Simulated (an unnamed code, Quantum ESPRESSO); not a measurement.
# 1T-PbCl2, 1 layer: response to a perpendicular field, part 3 of 5

Wanted: polarisability and gap of 1T-PbCl2, 1 layer against a perpendicular field.

Quantum ESPRESSO 7.5; plane-wave DFT, PBE, SG15 norm-conserving pseudopotentials; geometry and cross-check by the unnamed code with PAW datasets.

So far. Step 3 (SCF with pw.x: no field): The run needed 11 iterations to bring the estimated error under 1e-09 Ry. Step 4 (Electrostatic potential): The vacuum is flat to 0.1 meV/Å, so its level is well defined. Inside the slab the curve depends on the local part of the pseudopotentials; only the vacuum level has a meaning of its own.

**5. Band structure: no field**

The density is frozen and the levels are solved along a path.

f0.bands.in reads:

```
&control
  prefix = 'f0.bands'
  outdir = './out'
  pseudo_dir = './pseudo'
  calculation = 'bands'
  tefield = .true.
  dipfield = .true.
/
&system
  ibrav = 0
  nat = 3
  ntyp = 2
  ecutwfc = 60
  ecutrho = 240
  occupations = 'smearing'
  smearing = 'fd'
  degauss = 0.004
  edir = 3
  emaxpos = 0.97
  eopreg = 0.04
  eamp = 0.0
  nbnd = 20
/
&electrons
  conv_thr = 1e-07
  mixing_beta = 0.4
  electron_maxstep = 120
  mixing_mode = 'local-TF'
/
ATOMIC_SPECIES
  Cl  35.4500  Cl_ONCV_PBE-1.2.upf
  Pb  207.2000  Pb_ONCV_PBE-1.2.upf
CELL_PARAMETERS angstrom
  4.38743302942824 -0.00000000000000 0.00000000000000
  -2.19371651471412 3.79962846088777 0.00000000000000
  0.00000000000000 0.00000000000000 19.89431128750000
ATOMIC_POSITIONS crystal
  Cl  0.666666666667 0.333333333333 0.424829724431
  Pb  -0.000000000000 0.000000000000 0.499999393567
  Cl  0.333333333333 0.666666666667 0.575170882002
K_POINTS crystal_b
4
  0.0000000000 0.0000000000 0.0000000000 14
  0.5000000000 0.0000000000 0.0000000000 14
  0.3333333333 0.3333333333 0.0000000000 14
  0.0000000000 0.0000000000 0.0000000000 1
```

Started as:

```
> cp -r out/f0.save out/f0.bands.save
> cp out/f0.xml out/f0.bands.xml
> OMP_NUM_THREADS=1 mpirun -n 4 pw.x -nk 4 -in f0.bands.in > f0.bands.out
```

What it wrote:

```text
[banner, memory and clock lines left out]
Program PWSCF v.7.5 starts

          URL

     Presently no symmetry can be used with electric field

     Atomic positions and unit cell read from directory:
     ./out/f0.bands.save/

     G-vector sticks info

     bravais-lattice index     =            0
     lattice parameter (alat)  =       8.2910  a.u.
     unit-cell volume          =    2238.0879 (a.u.)^3
     number of atoms/cell      =            3
     number of atomic types    =            2
     number of electrons       =        28.00
     number of Kohn-Sham states=           20
     kinetic-energy cutoff     =      60.0000  Ry
     charge density cutoff     =     240.0000  Ry
     Exchange-correlation= PBE
                           (   1   4   3   4   0   0   0)

     celldm(1)=   8.291047  celldm(2)=   0.000000  celldm(3)=   0.000000
     celldm(4)=   0.000000  celldm(5)=   0.000000  celldm(6)=   0.000000

     crystal axes: (cart. coord. in units of alat)
               a(1) = (   1.000000  -0.000000   0.000000 )
               a(2) = (  -0.500000   0.866025   0.000000 )
               a(3) = (   0.000000   0.000000   4.534385 )

     reciprocal axes: (cart. coord. in units 2 pi/alat)
               b(1) = (  1.000000  0.577350 -0.000000 )
               b(2) = (  0.000000  1.154701 -0.000000 )
               b(3) = ( -0.000000 -0.000000  0.220537 )

     PseudoPot. # 1 for Cl read from file:
     ./pseudo/Cl_ONCV_PBE-1.2.upf
     Pseudo is Norm-conserving, Zval =  7.0
     Generated using ONCVPSP code by D. R. Hamann
     Using radial grid of  602 points,  4 beta functions with:
                l(1) =   0
                l(2) =   0
                l(3) =   1
                l(4) =   1

     PseudoPot. # 2 for Pb read from file:
     ./pseudo/Pb_ONCV_PBE-1.2.upf
     Pseudo is Norm-conserving, Zval = 14.0
     Generated using ONCVPSP code by D. R. Hamann
     Using radial grid of  602 points,  8 beta functions with:
                l(1) =   0
                l(2) =   0
                l(3) =   1
                l(4) =   1
                l(5) =   2
                l(6) =   2
                l(7) =   3
                l(8) =   3

     atomic species   valence    mass     pseudopotential
     Cl                7.00    35.45000     Cl( 1.00)
     Pb               14.00   207.20000     Pb( 1.00)

     No symmetry found

   Cartesian axes

     site n.     atom                  positions (alat units)
         1        Cl     tau(   1) = (   0.5000000   0.2886751   1.9263416  )
         2        Pb     tau(   2) = (   0.0000000   0.0000000   2.2671898  )
         3        Cl     tau(   3) = (  -0.0000000   0.5773503   2.6080463  )

     number of k points=    43  Fermi-Dirac smearing, width (Ry)=  0.0040
                       cart. coord. in units 2pi/alat
        k(    1) = (   0.0000000   0.0000000   0.0000000), wk =   0.0465116
        k(    2) = (   0.0357143   0.0206197   0.0000000), wk =   0.0465116
        k(    3) = (   0.0714286   0.0412393   0.0000000), wk =   0.0465116
        k(    4) = (   0.1071429   0.0618590   0.0000000), wk =   0.0465116
        k(    5) = (   0.1428571   0.0824786   0.0000000), wk =   0.0465116
        k(    6) = (   0.1785714   0.1030983   0.0000000), wk =   0.0465116
        k(    7) = (   0.2142857   0.1237179   0.0000000), wk =   0.0465116
        k(    8) = (   0.2500000   0.1443376   0.0000000), wk =   0.0465116
        k(    9) = (   0.2857143   0.1649572   0.0000000), wk =   0.0465116
        k(   10) = (   0.3214286   0.1855769   0.0000000), wk =   0.0465116
        k(   11) = (   0.3571429   0.2061965   0.0000000), wk =   0.0465116
        k(   12) = (   0.3928571   0.2268162   0.0000000), wk =   0.0465116
        k(   13) = (   0.4285714   0.2474358   0.0000000), wk =   0.0465116
        k(   14) = (   0.4642857   0.2680555   0.0000000), wk =   0.0465116
        k(   15) = (   0.5000000   0.2886751   0.0000000), wk =   0.0465116
        k(   16) = (   0.4880952   0.3092948   0.0000000), wk =   0.0465116
        k(   17) = (   0.4761905   0.3299144   0.0000000), wk =   0.0465116
        k(   18) = (   0.4642857   0.3505341   0.0000000), wk =   0.0465116
        k(   19) = (   0.4523810   0.3711537   0.0000000), wk =   0.0465116
        k(   20) = (   0.4404762   0.3917734   0.0000000), wk =   0.0465116
        k(   21) = (   0.4285714   0.4123930   0.0000000), wk =   0.0465116
        k(   22) = (   0.4166667   0.4330127   0.0000000), wk =   0.0465116
        k(   23) = (   0.4047619   0.4536324   0.0000000), wk =   0.0465116
        k(   24) = (   0.3928571   0.4742520   0.0000000), wk =   0.0465116
        k(   25) = (   0.3809524   0.4948717   0.0000000), wk =   0.0465116
        k(   26) = (   0.3690476   0.5154913   0.0000000), wk =   0.0465116
        k(   27) = (   0.3571429   0.5361110   0.0000000), wk =   0.0465116
        k(   28) = (   0.3452381   0.5567306   0.0000000), wk =   0.0465116
        k(   29) = (   0.3333333   0.5773503   0.0000000), wk =   0.0465116
        k(   30) = (   0.3095238   0.5361110   0.0000000), wk =   0.0465116
        k(   31) = (   0.2857143   0.4948717   0.0000000), wk =   0.0465116
        k(   32) = (   0.2619048   0.4536324   0.0000000), wk =   0.0465116
        k(   33) = (   0.2380952   0.4123930   0.0000000), wk =   0.0465116
        k(   34) = (   0.2142857   0.3711537   0.0000000), wk =   0.0465116
        k(   35) = (   0.1904762   0.3299144   0.0000000), wk =   0.0465116
        k(   36) = (   0.1666667   0.2886751   0.0000000), wk =   0.0465116
        k(   37) = (   0.1428571   0.2474358   0.0000000), wk =   0.0465116
        k(   38) = (   0.1190476   0.2061965   0.0000000), wk =   0.0465116
        k(   39) = (   0.0952381   0.1649572   0.0000000), wk =   0.0465116
        k(   40) = (   0.0714286   0.1237179   0.0000000), wk =   0.0465116
        k(   41) = (   0.0476190   0.0824786   0.0000000), wk =   0.0465116
        k(   42) = (   0.0238095   0.0412393   0.0000000), wk =   0.0465116
        k(   43) = (   0.0000000   0.0000000   0.0000000), wk =   0.0465116

     Dense  grid:   140711 G-vectors     FFT dimensions: (  45,  45, 192)

     The potential is recalculated from file :
     ./out/f0.bands.save/charge-density

     Adding external electric field

     Computed dipole along edir(3) :
        Dipole                0.0000 Ry au,          0.0001 Debye
        Dipole field          0.0000 Ry au,

        Potential amp.       -0.0000 Ry
        Total length         36.0910 bohr

     Starting wfcs are random

     Band Structure Calculation
     Davidson diagonalization with overlap

     ethr =  3.57E-10,  avg # of iterations = 41.3

[...]
-19.8967 -19.7944 -19.7861 -19.7637 -19.7310 -17.5982 -17.2884 -10.9362
    -6.9931  -6.4035  -5.9577  -5.4619  -5.3500  -4.6396  -0.4111   1.0462
     1.1420   3.6342   3.8628   4.0008

          k = 0.4286 0.2474 0.0000 ( 17588 PWs)   bands (ev):

   -19.9039 -19.7936 -19.7864 -19.7634 -19.7290 -17.5721 -17.2807 -10.9741
    -7.0518  -6.4353  -5.9624  -5.4633  -5.3507  -4.6577  -0.3943   1.1464
     1.1752   3.6117   4.0861   4.1568

          k = 0.4643 0.2681 0.0000 ( 17594 PWs)   bands (ev):

   -19.9084 -19.7931 -19.7866 -19.7632 -19.7277 -17.5553 -17.2766 -10.9978
    -7.0876  -6.4547  -5.9643  -5.4643  -5.3513  -4.6703  -0.3838   1.1951
     1.2070   3.5945   4.2736   4.3127

          k = 0.5000 0.2887 0.0000 ( 17596 PWs)   bands (ev):

   -19.9099 -19.7930 -19.7867 -19.7632 -19.7273 -17.5494 -17.2753 -11.0058
    -7.0996  -6.4612  -5.9647  -5.4646  -5.3515  -4.6748  -0.3803   1.2017
     1.2272   3.5885   4.3236   4.4292

          k = 0.4881 0.3093 0.0000 ( 17588 PWs)   bands (ev):

   -19.9095 -19.7929 -19.7871 -19.7631 -19.7276 -17.5481 -17.2757 -11.0064
    -7.0975  -6.4674  -5.9687  -5.4656  -5.3504  -4.6700  -0.3702   1.1969
     1.2251   3.5943   4.3243   4.4320

          k = 0.4762 0.3299 0.0000 ( 17580 PWs)   bands (ev):

   -19.9083 -19.7927 -19.7883 -19.7630 -19.7285 -17.5442 -17.2769 -11.0081
    -7.0912  -6.4853  -5.9808  -5.4683  -5.3475  -4.6561  -0.3406   1.1828
     1.2189   3.6117   4.3263   4.4405

          k = 0.4643 0.3505 0.0000 ( 17582 PWs)   bands (ev):

   -19.9064 -19.7924 -19.7903 -19.7629 -19.7299 -17.5379 -17.2790 -11.0109
    -7.0809  -6.5132  -6.0011  -5.4719  -5.3434  -4.6340  -0.2922   1.1605
     1.2086   3.6406   4.3294   4.4543

          k = 0.4524 0.3712 0.0000 ( 17584 PWs)   bands (ev):

   -19.9038 -19.7931 -19.7919 -19.7626 -19.7317 -17.5291 -17.2819 -11.0147
    -7.0666  -6.5486  -6.0295  -5.4751  -5.3392  -4.6055  -0.2269   1.1313
     1.1941   3.6807   4.3331   4.4731

          k = 0.4405 0.3918 0.0000 ( 17560 PWs)   bands (ev):

   -19.9005 -19.7968 -19.7914 -19.7623 -19.7338 -17.5183 -17.2858 -11.0194
    -7.0487  -6.5890  -6.0657  -5.4767  -5.3359  -4.5726  -0.1467   1.0968
     1.1755   3.7319   4.3373   4.4961

          k = 0.4286 0.4124 0.0000 ( 17554 PWs)   bands (ev):

   -19.8965 -19.8012 -19.7907 -19.7618 -19.7361 -17.5055 -17.2906 -11.0249
    -7.0274  -6.6317  -6.1088  -5.4761  -5.3340  -4.5377  -0.0540   1.0590
     1.1529   3.7936   4.3416   4.5221

          k = 0.4167 0.4330 0.0000 ( 17572 PWs)   bands (ev):

   -19.8920 -19.8064 -19.7901 -19.7613 -19.7385 -17.4911 -17.2965 -11.0309
    -7.0032  -6.6742  -6.1572  -5.4728  -5.3340  -4.5028   0.0482   1.0193
     1.1263   3.8649   4.3460   4.5491

          k = 0.4048 0.4536 0.0000 ( 17554 PWs)   bands (ev):

   -19.8871 -19.8123 -19.7894 -19.7605 -19.7409 -17.4754 -17.3035 -11.0372
    -6.9766  -6.7148  -6.2088  -5.4667  -5.3361  -4.4700   0.1572   0.9791
     1.0959   3.9448   4.3505   4.5744

          k = 0.3929 0.4743 0.0000 ( 17576 PWs)   bands (ev):

   -19.8817 -19.8186 -19.7888 -19.7597 -19.7432 -17.4587 -17.3117 -11.0436
    -6.9487  -6.7517  -6.2614  -5.4581  -5.3403  -4.4409   0.2698   0.9395
     1.0618   4.0311   4.3551   4.5939

          k = 0.3810 0.4949 0.0000 ( 17592 PWs)   bands (ev):

   -19.8760 -19.8252 -19.7883 -19.7586 -19.7454 -17.4413 -17.3212 -11.0496
    -6.9206  -6.7836  -6.3120  -5.4473  -5.3467  -4.4165   0.3830   0.9010
     1.0242   4.1213   4.3601   4.6025

          k = 0.3690 0.5155 0.0000 ( 17592 PWs)   bands (ev):

   -19.8701 -19.8321 -19.7879 -19.7574 -19.7475 -17.4237 -17.3320 -11.0550
    -6.8940  -6.8098  -6.3575  -5.4348  -5.3551  -4.3975   0.4937   0.8638
     0.9837   4.2111   4.3664   4.5954

          k = 0.3571 0.5361 0.0000 ( 17592 PWs)   bands (ev):

   -19.8640 -19.8389 -19.7875 -19.7561 -19.7494 -17.4062 -17.3442 -11.0594
    -6.8714  -6.8295  -6.3942  -5.4210  -5.3656  -4.3843   0.5986   0.8279
     0.9412   4.2915   4.3781   4.5704

          k = 0.3452 0.5567 0.0000 ( 17586 PWs)   bands (ev):

   -19.8579 -19.8455 -19.7873 -19.7546 -19.7513 -17.3891 -17.3578 -11.0623
    -6.8555  -6.8424  -6.4182  -5.4066  -5.3779  -4.3766   0.6927   0.7929
     0.8997   4.3380   4.4147   4.5287

          k = 0.3333 0.5774 0.0000 ( 17568 PWs)   bands (ev):

   -19.8518 -19.8518 -19.7873 -19.7530 -19.7530 -17.3729 -17.3728 -11.0634
    -6.8484  -6.8484  -6.4265  -5.3918  -5.3918  -4.3742   0.7582   0.7582
     0.8751   4.3469   4.4741   4.4742

          k = 0.3095 0.5361 0.0000 ( 17576 PWs)   bands (ev):

   -19.8627 -19.8400 -19.7875 -19.7560 -19.7496 -17.4074 -17.3438 -11.0584
    -6.8580  -6.8398  -6.3959  -5.4238  -5.3632  -4.3825   0.6876   0.7060
     0.9700   4.3241   4.3438   4.5746

          k = 0.2857 0.4949 0.0000 ( 17590 PWs)   bands (ev):

   -19.8707 -19.8292 -19.7882 -19.7586 -19.7463 -17.4477 -17.3212 -11.0418
    -6.8778  -6.8063  -6.3211  -5.4589  -5.3383  -4.4030   0.5895   0.6116
     1.0742   4.2072   4.2495   4.6465

          k = 0.2619 0.4536 0.0000 ( 17574 PWs)   bands (ev):

   -19.8750 -19.8197 -19.7891 -19.7606 -19.7435 -17.4930 -17.3068 -11.0117
    -6.8834  -6.7520  -6.2252  -5.4936  -5.3194  -4.4300   0.4593   0.5283
     1.1387   4.0821   4.1196   4.6031

          k = 0.2381 0.4124 0.0000 ( 17552 PWs)   bands (ev):

   -19.8753 -19.8119 -19.7902 -19.7622 -19.7416 -17.5423 -17.3014 -10.9676
    -6.8620  -6.6825  -6.1217  -5.5238  -5.3080  -4.4589   0.3183   0.4385
     1.1637   3.9495   3.9784   4.2821

          k = 0.2143 0.3712 0.0000 ( 17550 PWs)   bands (ev):

   -19.8715 -19.8062 -19.7908 -19.7632 -19.7408 -17.5942 -17.3050 -10.9104
    -6.8087  -6.6031  -6.0186  -5.5458  -5.3045  -4.4873   0.1662   0.3472
     1.1518   3.7574   3.8659   4.0374

          k = 0.1905 0.3299 0.0000 ( 17550 PWs)   bands (ev):

   -19.8641 -19.8032 -19.7903 -19.7638 -19.7414 -17.6468 -17.3171 -10.8425
    -6.7230  -6.5180  -5.9212  -5.5577  -5.3083  -4.5153   0.0016   0.2624
     1.1052   3.5573   3.6469   3.9845

          k = 0.1667 0.2887 0.0000 ( 17560 PWs)   bands (ev):

   -19.8535 -19.8030 -19.7886 -19.7639 -19.7431 -17.6984 -17.3363 -10.7672
    -6.6073  -6.4291  -5.8333  -5.5600  -5.3174  -4.5453  -0.1769   0.1947
     1.0275   3.3584   3.4173   4.0396

          k = 0.1429 0.2474 0.0000 ( 17562 PWs)   bands (ev):

   -19.8407 -19.8043 -19.7866 -19.7637 -19.7458 -17.7471 -17.3605 -10.6890
    -6.4669  -6.3358  -5.7581  -5.5553  -5.3295  -4.5821  -0.3698   0.1555
     0.9263   3.1669   3.2190   4.0213

          k = 0.1190 0.2062 0.0000 ( 17558 PWs)   bands (ev):

   -19.8267 -19.8062 -19.7849 -19.7633 -19.7491 -17.7912 -17.3874 -10.6127
    -6.3095  -6.2358  -5.6976  -5.5478  -5.3416  -4.6312  -0.5741   0.1540
     0.8135   2.9862   3.0565   3.8367

          k = 0.0952 0.1650 0.0000 ( 17581 PWs)   bands (ev):

   -19.8128 -19.8084 -19.7837 -19.7626 -19.7525 -17.8292 -17.4143 -10.5430
    -6.1463  -6.1277  -5.6525  -5.5413  -5.3511  -4.6963  -0.7816   0.1939
     0.7031   2.8179   2.9281   3.6738

          k = 0.0714 0.1237 0.0000 ( 17591 PWs)   bands (ev):

   -19.8105 -19.8003 -19.7830 -19.7618 -19.7555 -17.8600 -17.4386 -10.4842
    -6.0127  -5.9919  -5.6209  -5.5392  -5.3575  -4.7764  -0.9774   0.2695
     0.6072   2.6639   2.8311   3.5355

          k = 0.0476 0.0825 0.0000 ( 17589 PWs)   bands (ev):

   -19.8123 -19.7906 -19.7826 -19.7609 -19.7579 -17.8826 -17.4579 -10.4398
    -5.8977  -5.8645  -5.5979  -5.5445  -5.3620  -4.8619  -1.1412   0.3624
     0.5343   2.5307   2.7630   3.4278

          k = 0.0238 0.0412 0.0000 ( 17587 PWs)   bands (ev):

   -19.8134 -19.7845 -19.7825 -19.7602 -19.7593 -17.8964 -17.4703 -10.4122
    -5.7998  -5.7829  -5.5792  -5.5588  -5.3661  -4.9323  -1.2513   0.4419
     0.4890   2.4344   2.7226   3.3586

          k = 0.0000 0.0000 0.0000 ( 17595 PWs)   bands (ev):

   -19.8138 -19.7824 -19.7824 -19.7598 -19.7598 -17.9010 -17.4746 -10.4029
    -5.7559  -5.7559  -5.5703  -5.5703  -5.3681  -4.9606  -1.2902   0.4737
     0.4737   2.3982   2.7092   3.3347

     XML data file, pseudopotentials, collected wavefunctions

```

Hardware: 4 MPI ranks of Arm Neoverse V2, shared host.

Band numbers count within the set of bands kept for display. Electronic bands along the path, in eV, zero at the highest filled level of the SCF mesh; v1 is the highest filled band, c1 the lowest empty one:

| point | v4 | v3 | v2 | v1 | c1 | c2 | c3 | c4 |
| --- | --- | --- | --- | --- | --- | --- | --- | --- |
| Γ | -1.20 | -1.20 | -0.99 | -0.59 | 3.08 | 4.85 | 4.85 | 6.77 |
| halfway | -1.50 | -1.09 | -0.98 | -0.23 | 3.83 | 4.78 | 5.26 | 7.51 |
| M | -1.59 | -1.09 | -0.98 | -0.30 | 3.99 | 5.58 | 5.60 | 7.96 |
| halfway | -1.78 | -1.10 | -0.96 | -0.13 | 4.42 | 5.39 | 5.50 | 8.24 |
| K | -2.05 | -1.02 | -1.02 | 0.00 | 5.13 | 5.13 | 5.25 | 8.72 |
| halfway | -1.46 | -1.19 | -0.94 | -0.17 | 4.20 | 4.57 | 5.40 | 7.73 |
| Γ | -1.20 | -1.20 | -0.99 | -0.59 | 3.08 | 4.85 | 4.85 | 6.77 |

Along this path the valence top lies at K and the conduction bottom at Γ.

**6. Self-consistent run: field 0.1 V/Å**

eamp is the field in Hartree atomic units (1 a.u. = 51.42 V/Å). With dipfield on, it is the field in the vacuum beside an isolated sheet. The run starts from the density of the one before.

f1.in reads:

```
&control
  prefix = 'f1'
  outdir = './out'
  pseudo_dir = './pseudo'
  calculation = 'scf'
  tprnfor = .true.
  tefield = .true.
  dipfield = .true.
/
&system
  ibrav = 0
  nat = 3
  ntyp = 2
  ecutwfc = 60
  ecutrho = 240
  occupations = 'smearing'
  smearing = 'fd'
  degauss = 0.004
  edir = 3
  emaxpos = 0.97
  eopreg = 0.04
  eamp = 0.00194469
/
&electrons
  conv_thr = 1e-09
  mixing_beta = 0.4
  electron_maxstep = 120
  mixing_mode = 'plain'
  startingpot = 'file'
/
ATOMIC_SPECIES
  Cl  35.4500  Cl_ONCV_PBE-1.2.upf
  Pb  207.2000  Pb_ONCV_PBE-1.2.upf
CELL_PARAMETERS angstrom
  4.38743302942824 -0.00000000000000 0.00000000000000
  -2.19371651471412 3.79962846088777 0.00000000000000
  0.00000000000000 0.00000000000000 19.89431128750000
ATOMIC_POSITIONS crystal
  Cl  0.666666666667 0.333333333333 0.424829724431
  Pb  -0.000000000000 0.000000000000 0.499999393567
  Cl  0.333333333333 0.666666666667 0.575170882002
K_POINTS automatic
  12 12 1 0 0 0
```

Started as:

```
> cp -r out/f0.save out/f1.save
> OMP_NUM_THREADS=1 mpirun -n 4 pw.x -nk 4 -in f1.in > f1.out
```

What it wrote:

```text
[banner, memory and clock lines left out]
Program PWSCF v.7.5 starts
[...]
number of electrons       =        28.00
     number of Kohn-Sham states=           18
     kinetic-energy cutoff     =      60.0000  Ry
     charge density cutoff     =     240.0000  Ry
[...]
number of k points=    74  Fermi-Dirac smearing, width (Ry)=  0.0040
[...]
Dense  grid:   140711 G-vectors     FFT dimensions: (  45,  45, 192)
     The initial density is read from file :
[...]
Starting wfcs are random
[...]
estimated scf accuracy    <       0.00279316 Ry
[...]
estimated scf accuracy    <       0.00455126 Ry
[...]
estimated scf accuracy    <       0.00000767 Ry
[...]
estimated scf accuracy    <       0.00000120 Ry
[...]
estimated scf accuracy    <       0.00000011 Ry
[...]
estimated scf accuracy    <       0.00000001 Ry
[...]
Computed dipole along edir(3) :
        Dipole                0.0688 Ry au,          0.1748 Debye
        Dipole field          0.0004 Ry au,
        E field amplitude [Ha a.u.]:  1.9447E-03
        Potential amp.        0.1125 Ry
        Total length         36.0910 bohr
[...]
the Fermi energy is    -3.0222 ev
!    total energy              =    -173.52598722 Ry
     estimated scf accuracy    <          7.6E-10 Ry
     smearing contrib. (-TS)   =      -0.00000000 Ry
     internal energy E=F+TS    =    -173.52598722 Ry
[...]
one-electron contribution =    -704.16182487 Ry
     hartree contribution      =     355.51791512 Ry
     xc contribution           =     -25.59349737 Ry
     ewald contribution        =     200.71166080 Ry
     electric field correction =      -0.00024091 Ry
     convergence has been achieved in   7 iterations
[...]
Total force =     0.002709     Total SCF correction =     0.000074
[...]
```

Read from the output:

```
free energy                          : -2360.9413 eV
Fermi energy                         : -3.022 eV
dipole along the normal              : 0.03639 e·Å
valence top, on the run's zero       : -4.358 eV
conduction bottom, on the run's zero : -1.275 eV
```

The dipole goes from 0.0000 to 0.0364 e Å, 0.3637 e Å per V/Å.

**7. Potential by pp.x**

f1.pot.in reads:

```
&inputpp
  prefix = 'f1'
  outdir = './out'
  filplot = 'f1.pot.dat'
  plot_num = 11
/
```

Started as:

```
> OMP_NUM_THREADS=1 mpirun -n 4 pp.x -in f1.pot.in > f1.pot.out
```

Hardware: 4 MPI ranks.

Numbers from this step:

- slope of the potential above: 0.1000 eV/Å
- upper vacuum line continued to the top atoms, over the valence top: 7.325 eV
- slope of the potential below: 0.10000 eV/Å
- lower vacuum line continued to the bottom atoms, over the valence top: 7.421 eV

The slope in the vacuum is 0.100 eV/Å for an applied 0.10 V/Å, as it should be.

(Part 3 of 5 ends here.)

[Logs are printed without paths, hosts, clocks, repeated set-up lines and the standing remarks that a program may print on its own settings, such as how far it seeks lower states.]

[Hosts, paths, dates, database ids (printed as entryN), source tags and the programs' standing remarks are cut or masked in the printed files.]

[Maps of the electrostatic potential energy from the unnamed code leave out the sawtooth potential of an applied field or a dipole correction, so their vacuum need not be flat; planar profiles and work functions include it.]
